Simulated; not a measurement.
## Scatterers in a linear Cu chain

Which defect blocks the current most, and in which spin?

Calculated with an electronic-structure code; DFT LDA, plane waves, PAW; relaxation of a chain's period, in the first sound run; inputs show where later runs differ.

### Step 1. The starting structure

The cell holds 1 atom: 1 Cu. Cell: a = 7.500 Å, b = 7.500 Å, c = 2.455 Å, α = 90.0°, β = 90.0°, γ = 90.0°. Vacuum lies along a and b. The structure's axis is c.

### Step 2. The relaxed wire

Band widths follow the bond lengths, so the chain is relaxed first. The atoms and the third cell vector are free; the box across stays fixed as vacuum. Moments are seeded so that a magnetic state can form if it lies lower. A Fermi-Dirac smearing is set since the result may be a metal. The pressure printed is a third of the stress's trace over the whole box, vacuum included; only the stress along the axis is relaxed.

File input.yaml:

```yaml
crystal:
  lattice:
    - [7.5, 0.0, 0.0]
    - [0.0, 7.5, 0.0]
    - [0.0, 0.0, 2.4552]
  atoms:
    - { symbol: Cu, position: [0.5, 0.5, 0.0], spin: 0.5 }
magnetization:
  spin_polarized: true
kpoints:
  mp_grid: { grid: [1, 1, 33] }
scf:
  occupations: { method: fermi_dirac, width: 0.05 }
hamiltonian:
  xc: lda
relax:
  cell: { fix: [a, b, alpha, beta, gamma] }
  max_steps: 60
```

Launch:

```sh
dft run input.yaml --threads 4 --pin off --max-ram 8192MiB --backend cpu --events-out ev --progress --plain --runs-dir out
```

Numbers of over 12 decimals in the logs are rounded to 6 here.

The log of the run:

```text
Engine: dft, x86_64-unknown-linux-gnu
Pseudopotentials: kind: paw
Pseudopotential: Cu, paw, valence charge 19, recommended cutoff 420 eV (normal), Cu.paw
Functional definition: SPW92
  exchange = slater_x
  correlation = pw_c
Crystal: 1 atoms, lattice volume = 138.105 Å³
Basis set: ecut = 420 eV, 2681 PW (Γ)
Bands: 14, of which v1, the nominal top of the filled ones, is band 10 counted from 1 (9 counted from 0)
Symmetry: 16 space group operations
Space group: P4/mmm (ITA 123), of the structure as read, at distance tolerance 5.2e-5 Å
Magnetic group: BNS 123.339 (UNI 999), of the structure as read, at distance tolerance 5.2e-5 Å
k-points: 17 of 33
Non-local potential: Cu, projectors of the file, l = 0: 3, l = 1: 2, l = 2: 3, l = 3: 1
PAW form: soft (Blöchl's): semilocal exchange-correlation on the pseudo side does not see the compensation charge
PAW frozen core: Cu, regenerated for the run's functional, and the local potential with it (the file was generated under x = pbe(κ = 0.804, μ = 0.219515), c = pbe(β = 0.066725))
PAW one-centre angular grid: Cu, 590 points (default); XC on 64 Gauss nodes
Initial density: superposition of atomic densities (neutral atoms: chi_scale 0, normalization atom)
Starting moments: Σ|m| = 0.5 μB on 1 of 1 site
Initial wavefunctions: pseudopotential atomic-orbital guess
Functional: x = slater, c = lda
SCF iter   1: F=—  HF=-6553.202377 eV  |F-HF|=—  |Δ(HF+E_count)|=         —  Δρ=3.08e-2 (↑3.08e-2 ↓2.16e-2)  dr2=2.26e0  dr2_m=4.34e-2  M=0.345 μB ∫|m|=0.356 μB  β_m=0.30  ethr=3.10e-3  ⟨swp⟩=4.9  Hψ=2693  notcnv=0
preconditioner: auto → LDOS  [metal: Δε(μ)=0.044 eV  Ē_g=6.045 eV  σ=0.050 eV  W_gap=0.22  n_scr=20 (ndim 8)  ℏωp=10.5 eV  f_vac=0.741  D(μ)=2.74/eV (n_scr^D=20)]
spin=Collinear: LDOS preconditioning applied to the charge; magnetization (m = ρ↑ − ρ↓) channel mixes plain (no charge-response kernel on spin).
SCF iter   2: F=—  HF=-6552.961695 eV  |F-HF|=—  |Δ(HF+E_count)|=   2.41e-1  Δρ=1.77e-2 (↑1.77e-2 ↓5.25e-3)  dr2=2.25e-1  dr2_m=1.46e-1  M=0.170 μB ∫|m|=0.194 μB  β_m=0.30  ethr=3.10e-3  ⟨swp⟩=2.0  Hψ=1063  notcnv=0  defer=6
SCF iter   3: F=—  HF=-6552.954043 eV  |F-HF|=—  |Δ(HF+E_count)|=   7.65e-3  Δρ=1.32e-2 (↑1.32e-2 ↓4.85e-3)  dr2=1.06e-1  dr2_m=9.56e-2  M=0.149 μB ∫|m|=0.168 μB  β_m=0.30  ethr=1.19e-3  ⟨swp⟩=1.0  Hψ=470  notcnv=0  defer=6
SCF iter   4: F=—  HF=-6552.951181 eV  |F-HF|=—  |Δ(HF+E_count)|=   2.86e-3  Δρ=8.58e-3 (↑8.40e-3 ↓8.58e-3)  dr2=8.01e-3  dr2_m=8.97e-2  M=0.108 μB ∫|m|=0.115 μB  β_m=0.30  ethr=5.56e-4  ⟨swp⟩=1.4  Hψ=505  notcnv=0  defer=6
SCF iter   5: F=—  HF=-6552.963326 eV  |F-HF|=—  |Δ(HF+E_count)|=   1.21e-2  Δρ=7.90e-3 (↑6.48e-3 ↓7.90e-3)  dr2=1.94e-3  dr2_m=6.53e-2  M=0.079 μB ∫|m|=0.087 μB  β_m=0.30  ethr=4.22e-5  ⟨swp⟩=2.4  Hψ=794  notcnv=0  defer=6
SCF iter   6: F=—  HF=-6552.966914 eV  |F-HF|=—  |Δ(HF+E_count)|=   3.59e-3  Δρ=6.33e-3 (↑4.85e-3 ↓6.33e-3)  dr2=2.16e-3  dr2_m=3.95e-2  M=0.067 μB ∫|m|=0.076 μB  β_m=0.30  ethr=1.02e-5  ⟨swp⟩=1.8  Hψ=504  notcnv=0  defer=6
SCF iter   7: F=—  HF=-6552.968888 eV  |F-HF|=—  |Δ(HF+E_count)|=   1.97e-3  Δρ=4.26e-3 (↑4.26e-3 ↓3.32e-3)  dr2=8.55e-4  dr2_m=1.82e-2  M=0.073 μB ∫|m|=0.078 μB  β_m=0.30  ethr=1.02e-5  ⟨swp⟩=2.1  Hψ=719  notcnv=0  defer=6
SCF iter   8: F=—  HF=-6552.969859 eV  |F-HF|=—  |Δ(HF+E_count)|=   9.71e-4  Δρ=3.60e-3 (↑3.06e-3 ↓3.60e-3)  dr2=2.81e-4  dr2_m=1.40e-2  M=0.058 μB ∫|m|=0.064 μB  β_m=0.30  ethr=4.50e-6  ⟨swp⟩=1.5  Hψ=585  notcnv=0  defer=6
SCF iter   9: F=—  HF=-6552.970587 eV  |F-HF|=—  |Δ(HF+E_count)|=   7.28e-4  Δρ=2.88e-3 (↑2.40e-3 ↓2.88e-3)  dr2=2.22e-4  dr2_m=8.79e-3  M=0.052 μB ∫|m|=0.057 μB  β_m=0.30  ethr=1.48e-6  ⟨swp⟩=1.6  Hψ=556  notcnv=0  defer=6
Mixer restart at iter 9: flushing history
spin-set hold released at iteration 9 (site moments contracting): the magnetisation degrees of freedom join the quasi-Newton model from the next iteration; the mixer history was flushed
SCF iter  10: F=—  HF=-6552.971044 eV  |F-HF|=—  |Δ(HF+E_count)|=   4.57e-4  Δρ=2.27e-3 (↑1.95e-3 ↓2.27e-3)  dr2=1.19e-4  dr2_m=5.63e-3  M=0.047 μB ∫|m|=0.052 μB  β_m=0.54  ethr=1.17e-6  ⟨swp⟩=1.6  Hψ=561  notcnv=0  defer=6
SCF iter  11: F=—  HF=-6552.971979 eV  |F-HF|=—  |Δ(HF+E_count)|=   9.35e-4  Δρ=1.02e-3 (↑4.55e-4 ↓1.02e-3)  dr2=2.90e-4  dr2_m=6.80e-4  M=0.022 μB ∫|m|=0.025 μB  β_m=0.53  ethr=6.28e-7  ⟨swp⟩=2.0  Hψ=710  notcnv=0  defer=6
SCF iter  12: F=—  HF=-6552.972051 eV  |F-HF|=—  |Δ(HF+E_count)|=   7.14e-5  Δρ=3.74e-4 (↑3.74e-4 ↓2.63e-4)  dr2=1.03e-5  dr2_m=1.27e-4  M=0.013 μB ∫|m|=0.015 μB  β_m=0.76  ethr=6.28e-7  ⟨swp⟩=2.2  Hψ=725  notcnv=0  defer=6
SCF iter  13: F=—  HF=-6552.972106 eV  |F-HF|=—  |Δ(HF+E_count)|=   5.51e-5  Δρ=1.92e-4 (↑1.92e-4 ↓6.26e-5)  dr2=1.50e-5  dr2_m=2.00e-5  M=0.006 μB ∫|m|=0.006 μB  β_m=0.88  ethr=5.42e-8  ⟨swp⟩=2.0  Hψ=725  notcnv=0  defer=6
SCF iter  14: F=—  HF=-6552.972119 eV  |F-HF|=—  |Δ(HF+E_count)|=   1.31e-5  Δρ=1.02e-4 (↑1.02e-4 ↓7.53e-5)  dr2=2.75e-5  dr2_m=2.36e-7  M=0.001 μB ∫|m|=0.001 μB  β_m=0.72  ethr=5.42e-8  ⟨swp⟩=2.1  Hψ=614  notcnv=0  defer=6
SCF iter  15: F=—  HF=-6552.972115 eV  |F-HF|=—  |Δ(HF+E_count)|=   3.75e-6  Δρ=1.95e-5 (↑1.95e-5 ↓1.04e-5)  dr2=1.16e-7  dr2_m=2.79e-7  M=0.001 μB ∫|m|=0.001 μB  β_m=0.81  ethr=5.42e-8  ⟨swp⟩=2.0  Hψ=644  notcnv=0  defer=6
SCF iter  16: F=—  HF=-6552.972115 eV  |F-HF|=—  |Δ(HF+E_count)|=   1.31e-7  Δρ=2.37e-6 (↑2.37e-6 ↓2.15e-6)  dr2=6.62e-10  dr2_m=6.34e-9  M=0.000 μB ∫|m|=0.000 μB  β_m=0.90  ethr=5.26e-10  ⟨swp⟩=3.5  Hψ=1324  notcnv=0
SCF iter  17: F=—  HF=-6552.972115 eV  |F-HF|=—  |Δ(HF+E_count)|=   3.86e-9  Δρ=3.34e-7 (↑3.34e-7 ↓5.68e-8)  dr2=1.28e-10  dr2_m=2.91e-11  M=-0.000 μB ∫|m|=0.000 μB  β_m=0.86  ethr=3.49e-12  ⟨swp⟩=3.0  Hψ=1125  notcnv=0
SCF iter  18: F=-6552.972115 eV  HF=-6552.972115 eV  |F-HF|=3.64e-12  |Δ(HF+E_count)|=  4.55e-12  Δρ=5.63e-8 (↑5.63e-8 ↓8.22e-9)  dr2=2.17e-12  dr2_m=1.24e-12  M=-0.000 μB ∫|m|=0.000 μB  ethr=1.00e-12  ⟨swp⟩=2.0  Hψ=881  notcnv=0
WARN: the starting moments were not kept: the SCF closed with an absolute magnetisation of 1.3e-6 μB, where they sum to 0.5 μB in size (1 site). That is at most 0.1 of that sum. Measured as dr2_m measures the in/out step, that magnetisation stands 4.0e-12 eV from none, at or under the dr2_threshold of 1.0e-7 eV: it is no larger than a step whose dr2_m would equal this threshold. The system may hold no moment; this SC [...]
SCF 1 converged in 18 iterations: F = -6552.972115 eV  dr2 = 2.17e-12
[...]
iter 10 did not close the SCF: its close was put off for a magnetic moment that had not settled (scf_convergence_deferred on its scf_iter line)
SCF iter  10: F=-6553.117302 eV  HF=-6553.117302 eV  |F-HF|=2.34e-9  |Δ(HF+E_count)|=   2.02e-8  Δρ=1.85e-6 (↑1.03e-6 ↓1.85e-6)  dr2=9.07e-9  dr2_m=4.48e-10  M=0.000 μB ∫|m|=0.000 μB  β_m=0.94  ethr=1.98e-10  ⟨swp⟩=3.9  Hψ=1365  notcnv=0
iter 11 did not close the SCF: its close was put off for a magnetic moment that had not settled (scf_convergence_deferred on its scf_iter line)
SCF iter  11: F=-6553.117302 eV  HF=-6553.117302 eV  |F-HF|=1.81e-10  |Δ(HF+E_count)|=   2.37e-9  Δρ=5.41e-7 (↑5.41e-7 ↓1.13e-7)  dr2=6.68e-10  dr2_m=7.73e-11  M=0.000 μB ∫|m|=0.000 μB  β_m=0.97  ethr=4.77e-11  ⟨swp⟩=2.1  Hψ=1504  notcnv=0
SCF iter  12: F=-6553.117302 eV  HF=-6553.117302 eV  |F-HF|=5.46e-12  |Δ(HF+E_count)|=  3.09e-11  Δρ=4.36e-8 (↑3.10e-8 ↓4.36e-8)  dr2=3.40e-12  dr2_m=9.94e-13  M=0.000 μB ∫|m|=0.000 μB  ethr=3.52e-12  ⟨swp⟩=1.7  Hψ=1350  notcnv=0
the starting moments were not kept: the SCF closed with an absolute magnetisation of 3.8e-6 μB, where they sum to 0.5 μB in size (1 site). That is at most 0.1 of that sum. Measured as dr2_m measures the in/out step, that magnetisation stands 3.0e-11 eV from none, at or under the dr2_threshold of 1.0e-7 eV: it is no larger than a step whose dr2_m would equal this threshold.
SCF 3 converged in 12 iterations: F = -6553.117302 eV  dr2 = 3.40e-12
relax step   3: F+E_penalty+E_count = -6553.11730215 eV  Δ(F+E_penalty+E_count) = -6.408e-2 eV  max|allowed force component| = 0.000e0 eV/Å  Δτ_max = 0.0000 Å  P = -0.270 GPa  Ω = 126.417 Å³  energy of the carried Pulay correction = +7.964e-4 eV  fix = [a, b, alpha, beta, gamma]  reactions: a -0.095, b -0.095 GPa  (12 SCF iters, dr2 threshold 1.00e-7 eV, accepted)
[...]
relax step   4: F+E_penalty+E_count = -6553.12031438 eV  Δ(F+E_penalty+E_count) = -3.012e-3 eV  max|allowed force component| = 0.000e0 eV/Å  Δτ_max = 0.0000 Å  P = +0.037 GPa  Ω = 123.848 Å³  energy of the carried Pulay correction = +9.781e-4 eV  fix = [a, b, alpha, beta, gamma]  reactions: a -0.094, b -0.094 GPa  (11 SCF iters, dr2 threshold 1.00e-7 eV, accepted)
[...]
relax step   5: F+E_penalty+E_count = -6553.12097951 eV  Δ(F+E_penalty+E_count) = -6.651e-4 eV  max|allowed force component| = 0.000e0 eV/Å  Δτ_max = 0.0000 Å  P = -0.058 GPa  Ω = 124.583 Å³  energy of the carried Pulay correction = +9.259e-4 eV  fix = [a, b, alpha, beta, gamma]  reactions: a -0.094, b -0.094 GPa  (10 SCF iters, dr2 threshold 1.00e-7 eV, accepted)
Initial wavefunctions: pseudopotential atomic-orbital guess (no wavefunctions were taken with the density)
iter 1 solved again at ethr=2.82e-7 eV; its pass at ethr=3.10e-3 eV (dr2=5.35e-5 eV) is discarded
SCF iter   1: F=—  HF=-6553.120207 eV  |F-HF|=—  |Δ(HF+E_count)|=         —  Δρ=4.65e-5 (↑4.65e-5 ↓4.65e-5)  dr2=1.30e-6  dr2_m=4.01e-12  M=0.000 μB ∫|m|=0.000 μB  β_m=0.30  ethr=2.82e-7  ⟨swp⟩=3.1  Hψ=3946  notcnv=0
preconditioner: auto → LDOS  [metal: Δε(μ)=0.109 eV  Ē_g=7.430 eV  σ=0.050 eV  W_gap=0.49  n_scr=20 (ndim 8)  ℏωp=11.0 eV  f_vac=0.757  D(μ)=1.75/eV (n_scr^D=8)]
spin=Collinear: LDOS preconditioning applied to the charge; magnetization (m = ρ↑ − ρ↓) channel mixes plain (no charge-response kernel on spin).
SCF iter   2: F=—  HF=-6553.120210 eV  |F-HF|=—  |Δ(HF+E_count)|=   3.13e-6  Δρ=4.37e-5 (↑4.37e-5 ↓4.37e-5)  dr2=4.72e-6  dr2_m=3.84e-12  M=0.000 μB ∫|m|=0.000 μB  β_m=0.30  ethr=6.86e-9  ⟨swp⟩=2.2  Hψ=732  notcnv=0
SCF iter   3: F=—  HF=-6553.120210 eV  |F-HF|=—  |Δ(HF+E_count)|=   5.07e-8  Δρ=2.94e-5 (↑2.94e-5 ↓2.94e-5)  dr2=2.08e-6  dr2_m=3.44e-12  M=0.000 μB ∫|m|=0.000 μB  β_m=0.63  ethr=6.86e-9  ⟨swp⟩=1.0  Hψ=476  notcnv=0
SCF iter   4: F=—  HF=-6553.120210 eV  |F-HF|=—  |Δ(HF+E_count)|=   1.08e-8  Δρ=9.04e-6 (↑9.04e-6 ↓8.95e-6)  dr2=3.52e-7  dr2_m=2.44e-12  M=0.000 μB ∫|m|=0.000 μB  β_m=0.61  ethr=6.86e-9  ⟨swp⟩=1.0  Hψ=476  notcnv=0
SCF iter   5: F=—  HF=-6553.120210 eV  |F-HF|=—  |Δ(HF+E_count)|=   1.87e-8  Δρ=9.80e-7 (↑9.26e-7 ↓9.80e-7)  dr2=1.36e-9  dr2_m=1.89e-12  M=0.000 μB ∫|m|=0.000 μB  β_m=0.77  ethr=1.85e-9  ⟨swp⟩=1.9  Hψ=594  notcnv=0
SCF iter   6: F=—  HF=-6553.120210 eV  |F-HF|=—  |Δ(HF+E_count)|=   1.27e-9  Δρ=4.28e-7 (↑3.64e-7 ↓4.28e-7)  dr2=4.18e-10  dr2_m=1.38e-12  M=0.000 μB ∫|m|=0.000 μB  β_m=0.80  ethr=7.13e-12  ⟨swp⟩=1.3  Hψ=496  notcnv=0
SCF iter   7: F=-6553.120210 eV  HF=-6553.120210 eV  |F-HF|=0.00e0  |Δ(HF+E_count)|=  1.27e-11  Δρ=3.84e-8 (↑2.36e-8 ↓3.84e-8)  dr2=3.91e-13  dr2_m=1.00e-12  M=0.000 μB ∫|m|=0.000 μB  ethr=1.00e-12  ⟨swp⟩=3.7  Hψ=1922  notcnv=0
the starting moments were not kept: the SCF closed with an absolute magnetisation of 3.2e-6 μB, where they sum to 0.5 μB in size (1 site). That is at most 0.1 of that sum.
SCF 6 converged in 7 iterations: F = -6553.120210 eV  dr2 = 3.91e-13
relax step   6: F+E_penalty+E_count = -6553.12020995 eV  Δ(F+E_penalty+E_count) = +7.696e-4 eV  max|allowed force component| = 0.000e0 eV/Å  Δτ_max = 0.0000 Å  P = -0.059 GPa  Ω = 124.583 Å³  fix = [a, b, alpha, beta, gamma]  reactions: a -0.094, b -0.094 GPa  stress off target by 1.00e-2 GPa on what of the cell is left free  SCF on the basis re-selected at this cell (its energy is not comparable with the rows above)  (7 SCF iters)
basis re-selected at this cell: Δ(F+E_penalty+E_count) = +7.696e-4 eV, ΔP = -0.002 GPa vs the last step (what re-selecting the basis moved, of the pressure what is left beyond the Pulay correction that the steps carried, after the strain that the cell walked since its last selection, with what the two solves' SCF thresholds leave and, on support functions, any second-order correction that the steps lacked; it is no measure of the basis error at this ecutwfc). The dense FFT grid was sized anew with the basis: this SCF ran on 54×54×15 points, the steps before it on 54×54×18, so part of this shift can come from that change (see relax.cell in the input reference). [rest of the remark cut]
SCF converged after 7 iterations
Magnetization: 0.0000 μB (9.5000 up, 9.5000 down)
Absolute magnetization: 0.0000 μB (∫|ρ↑−ρ↓|, with the PAW one-centre terms)
Spin contamination: 0.0000 ħ² per cell (⟨S²⟩ above its minimum at these occupations)
Per-site moments (μB) at R_I (Å): [(3.121723733460517e-6, 0.913608)]
Free energy (F): -6553.120210 eV
Harris-Foulkes:  -6553.120210 eV  (|F-HF|=0.00e0)
Internal energy: -6553.104964 eV  (E = F + TS)
E sigma→0 (E₀):  -6553.112587 eV
Entropy (-TS):   -0.015246 eV (-15.246 meV/atom)
Fermi energy:    -3.521204 eV
--- Per-component energies (eV) ---
  E_band       = -705.478444
  E_kinetic    = 300.915330
  E_local      = -9340.917300  (includes V_loc(G=0)·N_el)
  E_nonlocal   = 404.658079
  E_hartree    = 4254.930970
  E_xc         = -85.209408
  E_vxc        = -110.466162  (∫ρ·V_xc dr)
  E_paw        = -1602.732613  (= ΣΔE_a)
  E_vpaw       = -469.530508  (= ΣTr[D̂ρ^β])
  E_aug_tail   = 0.000220  (compensation charges beyond the density's cutoff)
  E_ewald      = -485.199902
  E_core_change = 0.449660  (= ΣΔE_core)
  E_smearing   = -0.015246  (= −TS)
  E_closure    = -0.000000  (closes the sum)
  Σ components = -6553.120210   (vs F -6553.120210, Δ=0.00e0)
--- Forces (eV/Å), atoms counted from 1 ---
  atom   1  Cu     0.00000000     0.00000000     0.00000000
  max |Σ_I F_I| component: 1.26e-28 eV/Å
--- Stress (GPa, compression-positive) ---
       -0.093863       0.000000       0.000000
        0.000000      -0.093863       0.000000
        0.000000       0.000000       0.010005
  P = ⅓ Tr σ = -0.0592 GPa (-0.592 kbar)
--- Relaxed structure (5 steps of the walk, 5 accepted, 1 SCFs on fresh bases) ---
  F+E_penalty+E_count = -6553.12020995 eV   max|allowed force component| = 0.000e0 eV/Å   (the final SCF, on the basis selected at the relaxed cell)
  cell:  # Å, volume = 124.5830 Å³
    - [7.5, 0.0, 0.0]
    - [0.0, 7.5, 0.0]
    - [0.0, 0.0, 2.214808]
  atoms:
    - { symbol: Cu, position: [0.5, 0.5, 0.0] }
```

Wall time 5.2 s (4 threads of Intel Xeon 6975P-C (Granite Rapids), shared host); peak memory 0.39 GiB.

Step by step:

```
step  energy less that of the first step (eV)  largest force component (eV/Å)  pressure (GPa)  volume (Å³)
   1                                   0.0000                          0.0000           -1.04       138.10
   2                                  -0.0811                          0.0000           -0.81       133.15
   3                                  -0.1452                          0.0000           -0.27       126.42
   4                                  -0.1482                          0.0000            0.04       123.85
   5                                  -0.1489                          0.0000           -0.06       124.58
  6*                                  -0.1481                          0.0000           -0.06       124.58
```

Relaxation steps marked * repeat the geometry before them on a plane-wave basis chosen anew for their cell, so energy and pressure can jump there.

```
cell as run  before  after  change
      c (Å)   2.455  2.215  -9.8 %
```

Final coordinates:

```xyz
1
Lattice="7.5000 0.0000 0.0000 0.0000 7.5000 0.0000 0.0000 0.0000 2.2148" Properties=species:S:1:pos:R:3
Cu    3.7500    3.7500    0.0000
```

Numbers from this step:

```yaml
energy_at_zero_smearing: -6553.1126 eV
cell_length_along_the_wire: 2.215 Å
```

The cell's length comes to 2.215 Å with no moment.

[end of part 1 of 6]

[Logs are printed without paths, hosts, clocks, repeated set-up lines and the standing remarks that a program may print on its own settings, such as how far it seeks lower states.]

[Hosts, paths, dates, database ids (printed as entryN), source tags and the programs' standing remarks are cut or masked in the printed files.]
